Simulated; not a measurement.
## 1T-SiSe2 monolayer in a perpendicular field

Wanted: the out-of-plane response of the 1T-SiSe2 monolayer. A positive field points along +c.

Main program and level: unnamed code; plane-wave DFT, PBE-D3(BJ), built-in PAW, in the first sound run; inputs show where later runs differ.

## (1) The structure

The cell holds 3 atoms: 2 Se and 1 Si. Cell: a = 3.510 Å, b = 3.510 Å, c = 34.608 Å, α = 90.0°, β = 90.0°, γ = 120.0°. Vacuum lies along c.

## (2) Relaxation

The starting cell is a guess, so the in-plane lattice and the atoms are relaxed first, with the slab cut off from its images along the normal.

input.yaml

```yaml
crystal:
  lattice:
    - [3.51, 0.0, 0.0]
    - [-1.755, 3.0397491673, 0.0]
    - [0.0, 0.0, 34.6080497768]
  atoms:
    - { symbol: Se, position: [0.6666666667, 0.3333333333, 0.4738781904] }
    - { symbol: Si, position: [0.0, 0.0, 0.5] }
    - { symbol: Se, position: [0.3333333333, 0.6666666667, 0.5261218096] }
  periodic: [true, true, false]
kpoints:
  mp_grid: { grid: [12, 12, 1] }
hamiltonian:
  xc: pbe
  dispersion: d3bj
scf:
  occupations: { method: fermi_dirac, width: 0.05 }
  convergence: { dr2_threshold: 1.0e-09 }
relax:
  f_tol: 0.004
  max_steps: 90
  cell: {}
output:
  write_potential: true
  write_density: true
  volumetric_format: npy
```

Run with:

```sh
$ dft run input.yaml --threads 2 --pin off --max-ram 3072MiB --backend cpu --events-out ev --progress --plain --runs-dir out
```

Numbers of over 12 decimals in the logs are rounded to 6 here.

The log of the run:

```text
Warning: relax.cell: scf.convergence.dr2_threshold = 1e-9 eV is looser than the 2.15161669007e-10 eV advised for a relaxation that steers and ends on the stress (1e-10 eV for each atom of the cell: 3, times the square of relax.cell.stress_2d_tol = 0.05 N/m over 11.8 Å (the atoms' height at the walk's start and 5 Å past either face), 4.234e-2 GPa, over a crystal's default 0.05). What an SCF threshold leaves in a stress goes as its square root, and in the free energy as the threshold itself, and one threshold admits the most on a small cell: [figures from the program's tests cut] Set scf.convergence.dr2_threshold to 2.15161669007e-10 eV or tighter. [rest of the remark cut]
Engine: dft, aarch64-unknown-linux-gnu
Pseudopotentials: kind: paw
Pseudopotential: Se, paw, valence charge 16, recommended cutoff 420 eV (normal), Se.paw
Pseudopotential: Si, paw, valence charge 4, recommended cutoff 420 eV (normal), Si.paw
Functional definition: PBE
  parameter kappa = 0.804
  parameter beta = 0.066725
  exchange = pbe_x(kappa = kappa, mu = beta*pi^2/3)
  correlation = pbe_c(beta = beta)
Crystal: 3 atoms, lattice volume = 369.251 Å³
Basis set: ecut = 420 eV, 7165 PW (Γ), exchange–correlation on 48×48×480 points (8 copies of the dense FFT grid, shifted against one another)
Bands: 22, of which v1, the nominal top of the filled ones, is band 18 counted from 1 (17 counted from 0)
Symmetry: 12 space group operations
Space group: P-3m1 (ITA 164), of the structure as read, at distance tolerance 7.2e-5 Å
k-points: 19 of 144
Non-local potential: Se, projectors of the file, l = 0: 2, l = 1: 2, l = 2: 3, l = 3: 1
Non-local potential: Si, projectors of the file, l = 0: 2, l = 1: 2, l = 2: 2
PAW form: soft (Blöchl's): semilocal exchange-correlation on the pseudo side does not see the compensation charge
PAW one-centre angular grid: Se, 590 points (default); XC on 64 Gauss nodes
PAW one-centre angular grid: Si, 110 points (default); XC on 64 Gauss nodes
Initial density: superposition of atomic densities (neutral atoms: chi_scale 0, normalization atom), corrected by the library's trained network
Initial wavefunctions: pseudopotential atomic-orbital guess
Functional: x = pbe(κ = 0.804, μ = 0.219515), c = pbe(β = 0.066725)
SCF iter   1: F=—  HF=-11572.080446 eV  |F-HF|=—  |Δ(HF+E_count)|=         —  Δρ=2.00e-3  dr2=1.48e-2  ethr=1.77e-3  ⟨swp⟩=13.4  Hψ=3204  notcnv=0
preconditioner: auto → Resta (q_TF=auto, 1.851 Å⁻¹)  ε∞=1.5  [insulator: Δε(μ)=1.000 eV  Ē_g=11.478 eV  σ=0.050 eV  W_gap=1.00  n_scr=20 (ndim 8)  ℏωp=7.7 eV  f_vac=0.828  D(μ)=0.00/eV (n_scr^D=0)  ε∞_Penn≈1.5  vacuum switching on, ρ_ref=9.6e-3 e/Å³]
SCF iter   2: F=—  HF=-11572.077105 eV  |F-HF|=—  |Δ(HF+E_count)|=   3.34e-3  Δρ=9.07e-4  dr2=2.09e-3  ethr=4.12e-5  ⟨swp⟩=4.3  Hψ=1178  notcnv=0
SCF iter   3: F=—  HF=-11572.078736 eV  |F-HF|=—  |Δ(HF+E_count)|=   1.63e-3  Δρ=3.02e-4  dr2=3.34e-4  ethr=5.82e-6  ⟨swp⟩=3.8  Hψ=816  notcnv=0
SCF iter   4: F=—  HF=-11572.078874 eV  |F-HF|=—  |Δ(HF+E_count)|=   1.38e-4  Δρ=6.08e-5  dr2=1.61e-5  ethr=9.28e-7  ⟨swp⟩=3.8  Hψ=936  notcnv=0
SCF iter   5: F=—  HF=-11572.078925 eV  |F-HF|=—  |Δ(HF+E_count)|=   5.16e-5  Δρ=1.87e-5  dr2=1.62e-6  ethr=4.46e-8  ⟨swp⟩=3.4  Hψ=933  notcnv=0
SCF iter   6: F=—  HF=-11572.078945 eV  |F-HF|=—  |Δ(HF+E_count)|=   1.98e-5  Δρ=4.79e-6  dr2=7.65e-8  ethr=4.49e-9  ⟨swp⟩=4.1  Hψ=1040  notcnv=0
SCF iter   7: F=—  HF=-11572.078945 eV  |F-HF|=—  |Δ(HF+E_count)|=   2.05e-7  Δρ=9.75e-7  dr2=2.48e-9  ethr=2.12e-10  ⟨swp⟩=3.4  Hψ=814  notcnv=0
SCF iter   8: F=-11572.078945 eV  HF=-11572.078945 eV  |F-HF|=3.84e-10  |Δ(HF+E_count)|=   1.32e-8  Δρ=1.85e-7  dr2=1.49e-10  ethr=2.78e-12  ⟨swp⟩=13.3  Hψ=3414  notcnv=0
SCF 1 converged in 8 iterations: F = -11572.078945 eV  dr2 = 1.49e-10
  greatest PAW one-centre occupation: 1.000 electrons in one spin orbital (limit 2), on the Se atom at site 2 (counted from 0), in its partial waves of l = 2
relax step   1: F+E_penalty+E_count = -11572.07894549 eV  Δ(F+E_penalty+E_count) = +0.000e0 eV  max|allowed force component| = 6.888e0 eV/Å  Δτ_max = 0.0000 Å  P = +23.715 N/m  Ω = 369.251 Å³  fix = [c, alpha, beta]  reactions: c +0.000 N/m  (8 SCF iters, accepted)
Crystal: 3 atoms, lattice volume = 374.974 Å³
Basis set: ecut = 420 eV, 7273 PW (Γ), exchange–correlation on 48×48×480 points (8 copies of the dense FFT grid, shifted against one another)
Initial density: handed on by an earlier stage of this run
Initial wavefunctions: those handed on with the density
iter 1 solved again at ethr=7.09e-4 eV; its pass at ethr=3.10e-3 eV (dr2=2.55e-1 eV) is discarded
SCF iter   1: F=—  HF=-11574.443346 eV  |F-HF|=—  |Δ(HF+E_count)|=         —  Δρ=5.84e-3  dr2=2.47e-1  ethr=7.09e-4  ⟨swp⟩=1.7  Hψ=3248  notcnv=0
preconditioner: auto → Resta (q_TF=auto, 1.846 Å⁻¹)  ε∞=1.5  [insulator: Δε(μ)=1.105 eV  Ē_g=10.845 eV  σ=0.050 eV  W_gap=1.00  n_scr=20 (ndim 8)  ℏωp=7.7 eV  f_vac=0.819  D(μ)=0.00/eV (n_scr^D=0)  ε∞_Penn≈1.5  vacuum switching on, ρ_ref=8.5e-3 e/Å³]
SCF iter   2: F=—  HF=-11574.383418 eV  |F-HF|=—  |Δ(HF+E_count)|=   5.99e-2  Δρ=2.19e-3  dr2=1.86e-2  ethr=6.87e-4  ⟨swp⟩=4.5  Hψ=907  notcnv=0
SCF iter   3: F=—  HF=-11574.378279 eV  |F-HF|=—  |Δ(HF+E_count)|=   5.14e-3  Δρ=1.17e-3  dr2=2.40e-3  ethr=5.15e-5  ⟨swp⟩=3.1  Hψ=892  notcnv=0
SCF iter   4: F=—  HF=-11574.378466 eV  |F-HF|=—  |Δ(HF+E_count)|=   1.87e-4  Δρ=2.03e-4  dr2=8.42e-5  ethr=6.66e-6  ⟨swp⟩=3.2  Hψ=947  notcnv=0
SCF iter   5: F=—  HF=-11574.378548 eV  |F-HF|=—  |Δ(HF+E_count)|=   8.25e-5  Δρ=3.23e-5  dr2=2.92e-6  ethr=2.34e-7  ⟨swp⟩=2.2  Hψ=779  notcnv=0
SCF iter   6: F=—  HF=-11574.378566 eV  |F-HF|=—  |Δ(HF+E_count)|=   1.78e-5  Δρ=8.27e-6  dr2=2.72e-7  ethr=8.10e-9  ⟨swp⟩=3.8  Hψ=965  notcnv=0
SCF iter   7: F=—  HF=-11574.378566 eV  |F-HF|=—  |Δ(HF+E_count)|=   1.12e-7  Δρ=1.96e-6  dr2=8.11e-9  ethr=7.56e-10  ⟨swp⟩=3.2  Hψ=931  notcnv=0
SCF iter   8: F=-11574.378566 eV  HF=-11574.378566 eV  |F-HF|=6.93e-10  |Δ(HF+E_count)|=   1.18e-8  Δρ=3.68e-7  dr2=7.92e-10  ethr=2.78e-12  ⟨swp⟩=13.6  Hψ=3334  notcnv=0
SCF 2 converged in 8 iterations: F = -11574.378566 eV  dr2 = 7.92e-10
relax step   2: F+E_penalty+E_count = -11574.37856615 eV  Δ(F+E_penalty+E_count) = -2.300e0 eV  max|allowed force component| = 4.144e0 eV/Å  Δτ_max = 0.1950 Å  P = +8.901 N/m  Ω = 374.974 Å³  energy of the carried Pulay correction = -1.201e-4 eV  fix = [c, alpha, beta]  reactions: c +0.000 N/m  (8 SCF iters, accepted)
Crystal: 3 atoms, lattice volume = 372.751 Å³
Basis set: ecut = 420 eV, 7225 PW (Γ), exchange–correlation on 48×48×480 points (8 copies of the dense FFT grid, shifted against one another)
iter 1 solved again at ethr=2.91e-4 eV; its pass at ethr=3.10e-3 eV (dr2=1.05e-1 eV) is discarded
SCF iter   1: F=—  HF=-11575.550566 eV  |F-HF|=—  |Δ(HF+E_count)|=         —  Δρ=4.95e-3  dr2=1.03e-1  ethr=2.91e-4  ⟨swp⟩=2.1  Hψ=3146  notcnv=0
preconditioner: auto → Resta (q_TF=auto, 1.848 Å⁻¹)  ε∞=1.5  [insulator: Δε(μ)=0.954 eV  Ē_g=10.394 eV  σ=0.050 eV  W_gap=1.00  n_scr=20 (ndim 8)  ℏωp=7.7 eV  f_vac=0.807  D(μ)=0.00/eV (n_scr^D=0)  ε∞_Penn≈1.5  vacuum switching on, ρ_ref=7.8e-3 e/Å³]
SCF iter   2: F=—  HF=-11575.528048 eV  |F-HF|=—  |Δ(HF+E_count)|=   2.25e-2  Δρ=2.09e-3  dr2=1.50e-2  ethr=2.87e-4  ⟨swp⟩=4.1  Hψ=811  notcnv=0
SCF iter   3: F=—  HF=-11575.525361 eV  |F-HF|=—  |Δ(HF+E_count)|=   2.69e-3  Δρ=1.09e-3  dr2=3.50e-3  ethr=4.18e-5  ⟨swp⟩=3.2  Hψ=818  notcnv=0
SCF iter   4: F=—  HF=-11575.525208 eV  |F-HF|=—  |Δ(HF+E_count)|=   1.53e-4  Δρ=1.66e-4  dr2=1.05e-4  ethr=9.73e-6  ⟨swp⟩=2.8  Hψ=670  notcnv=0
SCF iter   5: F=—  HF=-11575.525205 eV  |F-HF|=—  |Δ(HF+E_count)|=   2.45e-6  Δρ=3.94e-5  dr2=1.07e-5  ethr=2.92e-7  ⟨swp⟩=3.6  Hψ=801  notcnv=0
SCF iter   6: F=—  HF=-11575.525198 eV  |F-HF|=—  |Δ(HF+E_count)|=   7.78e-6  Δρ=8.42e-6  dr2=3.15e-7  ethr=2.97e-8  ⟨swp⟩=3.6  Hψ=926  notcnv=0
SCF iter   7: F=—  HF=-11575.525218 eV  |F-HF|=—  |Δ(HF+E_count)|=   2.01e-5  Δρ=2.34e-6  dr2=1.37e-8  ethr=8.75e-10  ⟨swp⟩=3.8  Hψ=922  notcnv=0
SCF iter   8: F=-11575.525218 eV  HF=-11575.525218 eV  |F-HF|=6.84e-10  |Δ(HF+E_count)|=   3.43e-8  Δρ=4.57e-7  dr2=8.48e-10  ethr=2.78e-12  ⟨swp⟩=12.7  Hψ=3190  notcnv=0
SCF 3 converged in 8 iterations: F = -11575.525218 eV  dr2 = 8.48e-10
relax step   3: F+E_penalty+E_count = -11575.52521766 eV  Δ(F+E_penalty+E_count) = -1.147e0 eV  max|allowed force component| = 1.782e0 eV/Å  Δτ_max = 0.1946 Å  P = +1.183 N/m  Ω = 372.751 Å³  energy of the carried Pulay correction = -7.367e-5 eV  fix = [c, alpha, beta]  reactions: c +0.000 N/m  (8 SCF iters, accepted)
[...]
relax step   4: F+E_penalty+E_count = -11575.74020840 eV  Δ(F+E_penalty+E_count) = -2.150e-1 eV  max|allowed force component| = 6.029e-1 eV/Å  Δτ_max = 0.1959 Å  P = +0.952 N/m  Ω = 353.044 Å³  energy of the carried Pulay correction = +3.504e-4 eV  fix = [c, alpha, beta]  reactions: c +0.000 N/m  (8 SCF iters, accepted)
[...]
relax step   5: F+E_penalty+E_count = -11575.77800878 eV  Δ(F+E_penalty+E_count) = -3.780e-2 eV  max|allowed force component| = 7.498e-2 eV/Å  Δτ_max = 0.0574 Å  P = +0.105 N/m  Ω = 361.499 Å³  energy of the carried Pulay correction = +1.657e-4 eV  fix = [c, alpha, beta]  reactions: c +0.000 N/m  (8 SCF iters, accepted)
[...]
relax step   6: F+E_penalty+E_count = -11575.77840872 eV  Δ(F+E_penalty+E_count) = -3.999e-4 eV  max|allowed force component| = 4.509e-3 eV/Å  Δτ_max = 0.0055 Å  P = -0.024 N/m  Ω = 361.743 Å³  energy of the carried Pulay correction = +1.604e-4 eV  fix = [c, alpha, beta]  reactions: c -0.000 N/m  (6 SCF iters, accepted)
[...]
relax step   7: F+E_penalty+E_count = -11575.77841434 eV  Δ(F+E_penalty+E_count) = -5.622e-6 eV  max|allowed force component| = 4.429e-5 eV/Å  Δτ_max = 0.0002 Å  P = -0.001 N/m  Ω = 361.639 Å³  energy of the carried Pulay correction = +1.626e-4 eV  fix = [c, alpha, beta]  reactions: c -0.000 N/m  (5 SCF iters, accepted)
Initial wavefunctions: pseudopotential atomic-orbital guess (no wavefunctions were taken with the density)
iter 1 solved again at ethr=5.84e-7 eV; its pass at ethr=3.10e-3 eV (dr2=2.10e-4 eV) is discarded
SCF iter   1: F=—  HF=-11575.778318 eV  |F-HF|=—  |Δ(HF+E_count)|=         —  Δρ=4.58e-6  dr2=2.34e-8  ethr=5.84e-7  ⟨swp⟩=5.3  Hψ=4529  notcnv=0
eigensolver tolerance schedule: the retry pair's looser diagonalisation over-reported the residual by 8964.48 of it (diagonalisation noise at an unbounded share of the residual, at the tolerance the schedule requests for it); recorded, not acted on — ethr = c·dr2/N_el stays at c = 1.0e-1
SCF iter   2: F=—  HF=-11575.778314 eV  |F-HF|=—  |Δ(HF+E_count)|=   3.39e-6  Δρ=2.64e-6  dr2=2.55e-8  ethr=6.51e-11  ⟨swp⟩=5.3  Hψ=1415  notcnv=0
SCF iter   3: F=—  HF=-11575.778314 eV  |F-HF|=—  |Δ(HF+E_count)|=   7.31e-9  Δρ=1.39e-6  dr2=5.44e-9  ethr=6.51e-11  ⟨swp⟩=2.9  Hψ=597  notcnv=0
SCF iter   4: F=-11575.778314 eV  HF=-11575.778314 eV  |F-HF|=8.73e-10  |Δ(HF+E_count)|=   2.15e-9  Δρ=5.44e-7  dr2=3.09e-10  ethr=2.78e-12  ⟨swp⟩=14.6  Hψ=3769  notcnv=0
SCF 8 converged in 4 iterations: F = -11575.778314 eV  dr2 = 3.09e-10
relax step   8: F+E_penalty+E_count = -11575.77831439 eV  Δ(F+E_penalty+E_count) = +9.995e-5 eV  max|allowed force component| = 7.299e-5 eV/Å  Δτ_max = 0.0000 Å  P = -0.006 N/m  Ω = 361.639 Å³  fix = [c, alpha, beta]  reactions: c -0.000 N/m  stress off target by 6.29e-3 N/m on what of the cell is left free  SCF on the basis re-selected at this cell (its energy is not comparable with the rows above)  (4 SCF iters)
basis re-selected at this cell: Δ(F+E_penalty+E_count) = +9.995e-5 eV, ΔP = -0.005 N/m vs the last step (what re-selecting the basis moved, of the pressure what is left beyond the Pulay correction that the steps carried, after the strain that the cell walked since its last selection, with what the two solves' SCF thresholds leave and, on support functions, any second-order correction that the steps lacked; it is no m [...]
WARN: The input density's exchange-correlation potential varies sharply where the density is thin. Do not read a vacuum level from v_tot or v_xc, or from such a field of the output density. On a cell that repeats whose density bears no net charge and no dipole along the vacuum's axis use v_es (v_loc + v_h of the components); under efield.dipole_correction with no amplitude use v_es + v_field, which holds any external [...]
SCF converged after 4 iterations
Free energy (F): -11575.778314 eV
Harris-Foulkes:  -11575.778314 eV  (|F-HF|=8.73e-10)
Internal energy: -11575.777899 eV  (E = F + TS)
E sigma→0 (E₀):  -11575.778107 eV
Entropy (-TS):   -0.000415 eV (-0.138 meV/atom)
Fermi energy:    -5.313656 eV
--- Per-component energies (eV) ---
  E_band       = -1233.544749
  E_kinetic    = 280.925341
  E_local      = -83413.626402  (includes V_loc(G=0)·N_el)
  E_nonlocal   = -1167.895970
  E_hartree    = 41437.996320
  E_xc         = -264.874527
  E_vxc        = -244.902834  (∫ρ·V_xc dr)
  E_paw        = -4334.840139  (= ΣΔE_a)
  E_vpaw       = 435.961959  (= ΣTr[D̂ρ^β])
  E_aug_tail   = -0.001215  (compensation charges beyond the density's cutoff)
  E_ewald      = 35887.360781
  E_disp       = -0.822088  (pairwise vdW)
  E_smearing   = -0.000415  (= −TS)
  E_closure    = 0.000000  (closes the sum)
  Σ components = -11575.778314   (vs F -11575.778314, Δ=0.00e0)
--- Forces (eV/Å), atoms counted from 1 ---
  atom   1  Se    -0.00000000     0.00000000    -0.00007299
  atom   2  Si    -0.00000000     0.00000000     0.00000000
  atom   3  Se     0.00000000    -0.00000000     0.00007299
  max |Σ_I F_I| component: 4.63e-18 eV/Å
--- 2D stress c σ (N/m, compression-positive) ---
       -0.006291       0.000000       0.000000
        0.000000      -0.006291       0.000000
        0.000000       0.000000      -0.000000
  P = ½ c Tr σ = -0.0063 N/m
--- Band table (eV; the first three rows and the last of 19) ---
  k-point 0: bands = [... 14 lower, -6.0619, -6.0619, -5.8811, -5.8811, -3.1888, -1.9655, -1.1915, -1.1915]
  k-point 1: bands = [... 14 lower, -7.0340, -6.5573, -6.2300, -5.6079, -2.6618, -1.6344, -1.1484, -1.0167]
  k-point 2: bands = [... 14 lower, -7.2565, -7.1806, -6.9604, -5.5736, -2.8082, -1.3955, -0.5448, -0.2393]
  k-point 18: bands = [... 14 lower, -10.4294, -10.0145, -6.8896, -6.8896, -3.5668, -0.0967, -0.0967, 0.9826]
  the weakly bound empty levels are not read free of the cell's end (no_gap_told)
--- Relaxed structure (7 steps of the walk, 7 accepted, 1 SCFs on fresh bases) ---
  F+E_penalty+E_count = -11575.77831439 eV   max|allowed force component| = 7.299e-5 eV/Å   (the final SCF, on the basis selected at the relaxed cell)
  cell:  # Å, volume = 361.6394 Å³
    - [3.473633, 0.0, 0]
    - [-1.736817, 3.008255, 0]
    - [0, 0, 34.6080497768]
  atoms:
    - { symbol: Se, position: [0.666667, 0.333333, 0.458465] }
    - { symbol: Si, position: [0, 0, 0.5] }
    - { symbol: Se, position: [0.333333, 0.666667, 0.541535] }
```

It took 35 s on 2 threads of Arm Neoverse V1, shared host; peak memory 0.59 GiB.

Relaxation path:

```csv
step,energy less that of the first step (eV),largest force component (eV/Å),volume (Å³)
1,0.0000,6.8881,369.25
2,-2.2996,4.1438,374.97
3,-3.4463,1.7818,372.75
4,-3.6613,0.6029,353.04
5,-3.6991,0.0750,361.50
6,-3.6995,0.0045,361.74
7,-3.6995,0.0000,361.64
8*,-3.6994,0.0001,361.64
```

Relaxation steps marked * repeat the geometry before them on a plane-wave basis chosen anew for their cell, so energy and pressure can jump there.

Forces are held to the 12 operations that the run works with; a distortion that breaks them can't arise in this run.

```
cell as run  before  after  change
      a (Å)   3.510  3.474  -1.0 %
      b (Å)   3.510  3.474  -1.0 %
```

The atoms that moved most (Å, along periodic axes as changes of fractional coordinates times the final cell, across vacuum about the mean position):

| atom | dx | dy | dz | length |
| --- | --- | --- | --- | --- |
| Se3 | 0.000 | 0.000 | 0.533 | 0.533 |
| Se1 | 0.000 | 0.000 | -0.533 | 0.533 |

The relaxed structure:

```xyz
3
Lattice="3.4736 0.0000 0.0000 -1.7368 3.0083 0.0000 0.0000 0.0000 34.6080" Properties=species:S:1:pos:R:3
Se    1.7368    1.0028   15.8666
Si    0.0000    0.0000   17.3040
Se    0.0000    2.0055   18.7415
```

Numbers from this step:

- energy at zero smearing: -11575.7781 eV

The lattice constant a goes from 3.510 to 3.474 Å.

[end of part 1 of 3]

[Logs are printed without paths, hosts, clocks, repeated set-up lines and the standing remarks that a program may print on its own settings, such as how far it seeks lower states.]

[Hosts, paths, dates, database ids (printed as entryN), source tags and the programs' standing remarks are cut or masked in the printed files.]

[Maps of the electrostatic potential energy from the program leave out the sawtooth potential of an applied field or a dipole correction, so their vacuum need not be flat; planar profiles and work functions include it.]
